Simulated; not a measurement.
Records of electronic-structure calculations.

```cif
data_sc2co2
_symmetry_space_group_name_H-M 'P 1'
_symmetry_Int_Tables_number 1
_cell_length_a 3.2086
_cell_length_b 3.2086
_cell_length_c 22.8778
_cell_angle_alpha 90.000
_cell_angle_beta 90.000
_cell_angle_gamma 120.000
_cell_volume 203.98
loop_
_atom_site_label
_atom_site_type_symbol
_atom_site_fract_x
_atom_site_fract_y
_atom_site_fract_z
_atom_site_occupancy
O1 O 0.33333 0.66667 0.39339 1
Sc2 Sc 0.66667 0.33333 0.42659 1
C3 C 0.00000 0.00000 0.50000 1
Sc4 Sc 0.33333 0.66667 0.57341 1
O5 O 0.66667 0.33333 0.60661 1
_calc_subject 'Sc2CO2 MXene monolayer in a perpendicular field'
_calc_method 'plane-wave DFT, PBE-D3(BJ), built-in PAW (and 1 further level or step)'
_calc_program 'unnamed code'
_calc_settings_of_one_run 'cutoff 420 eV, 18×18×1 k-mesh, smearing width 0.02585 eV, 1 layers, stack Sc2CO2 MXene monolayer'
_calc_cost '4 runs, 1.7 min in all on 2 threads of Arm Neoverse V1, shared host (the runs of this entry)'
_calc_notes 'The program’s warnings: xc potential rough in thin density. The main runs have no spin polarisation; a magnetic state could lie lower and would change these results. The MXene’s terminations sit over the metal atoms of its far layer; the site over carbon or nitrogen, which some compounds prefer, was not run.'
_calc_gap_without_field 'none'
_calc_work_function_upper_face '6.53 eV'
_calc_equivalent_conductor_thickness_atoms_held '5.76 Å'
```

```cif
data_mns2
_symmetry_space_group_name_H-M 'P 1'
_symmetry_Int_Tables_number 1
_cell_length_a 3.2839
_cell_length_b 3.2839
_cell_length_c 20.6808
_cell_angle_alpha 90.000
_cell_angle_beta 90.000
_cell_angle_gamma 120.000
_cell_volume 193.14
loop_
_atom_site_label
_atom_site_type_symbol
_atom_site_fract_x
_atom_site_fract_y
_atom_site_fract_z
_atom_site_occupancy
S1 S 0.66667 0.33333 0.43519 1
Mn2 Mn 0.00000 0.00000 0.50000 1
S3 S 0.33333 0.66667 0.56481 1
_calc_subject '1T-MnS2 monolayer in a perpendicular field'
_calc_method 'plane-wave DFT, PBE-D3(BJ), built-in PAW (and 1 further level or step)'
_calc_program 'unnamed code'
_calc_settings_of_one_run 'cutoff 420 eV, 18×18×1 k-mesh, smearing width 0.02585 eV, collinear spin, 1 layers, stack 1T-MnS2 monolayer, starting moments -0.01 2.66 -0.01 μB'
_calc_cost '4 runs, 2.2 min in all on 2 threads of Arm Neoverse V1, shared host (the runs of this entry)'
_calc_notes 'The run is spin-polarised, with a total moment of 2.88 μB a cell (absolute 3.05). The program’s warnings: xc potential rough in thin density.'
_calc_gap_without_field 'none'
_calc_work_function_upper_face '5.67 eV'
_calc_equivalent_conductor_thickness_atoms_held '4.75 Å'
```

[Logs are printed without paths, hosts, clocks, repeated set-up lines and the standing remarks that a program may print on its own settings, such as how far it seeks lower states.]

[Hosts, paths, dates, database ids (printed as entryN), source tags and the programs' standing remarks are cut or masked in the printed files.]

[Maps of the electrostatic potential energy from the program leave out the sawtooth potential of an applied field or a dipole correction, so their vacuum need not be flat; planar profiles and work functions include it.]
